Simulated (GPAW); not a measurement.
**A Ru chain with one atom pushed aside at constant bond length: a series of junctions**

The cell holds 15 atoms: 15 Ru. Its edges and angles: a = 9.000 Å, b = 9.000 Å, c = 33.710 Å, α = 90.0°, β = 90.0°, γ = 90.0°. Regions: left lead, 7 atoms (7 Ru); channel, 1 atom (1 Ru); right lead, 7 atoms (7 Ru). Vacuum lies along a and b. The structure is stacked along c, and the current runs across the ab planes.

```
method                             : GPAW LCAO, PAW setups; Landauer transmission from Green's functions with principal layers (ASE), zero bias
program                            : GPAW 26.7.0
settings of one run                : offset 0.3 Å, DZP basis, PBE, grid spacing 0.2 Å, smearing width 0.1 eV, energies (-2, 2, 0.05) eV, broadening 0.0001 eV, 10 k-points along the leads, period 11.25 Å, temperature 300 K, bias (0.1, 0.2, 0.5, 1, 1.5, 2) V
cost                               : 5 runs, 13 min in all on 1 thread of Intel Xeon 6975P-C (Granite Rapids), shared host (the runs of this entry)
notes                              : The geometry was built from estimated bond lengths and not relaxed, so the numbers describe this model structure. The run had no spin polarisation, so a magnetic state, which chains and small molecules with open shells often have, wasn’t tested. The currents use the zero-bias T(E) throughout, which holds only while the bias is small against the distance to the nearest feature.
conductance, first and last member : 5.81 and 3.72 G₀
largest and smallest               : 5.81 and 3.72 G₀
```

As the sideways shift goes from 0.3 to 1.2 Å, the conductance goes from 5.81 to 3.72 G₀. The conductance falls at every step of the series.

[Logs are printed without paths, hosts, clocks, repeated set-up lines and the standing remarks that a program may print on its own settings, such as how far it seeks lower states.]

[Hosts, paths, dates, database ids (printed as entryN), source tags and the programs' standing remarks are cut or masked in the printed files.]
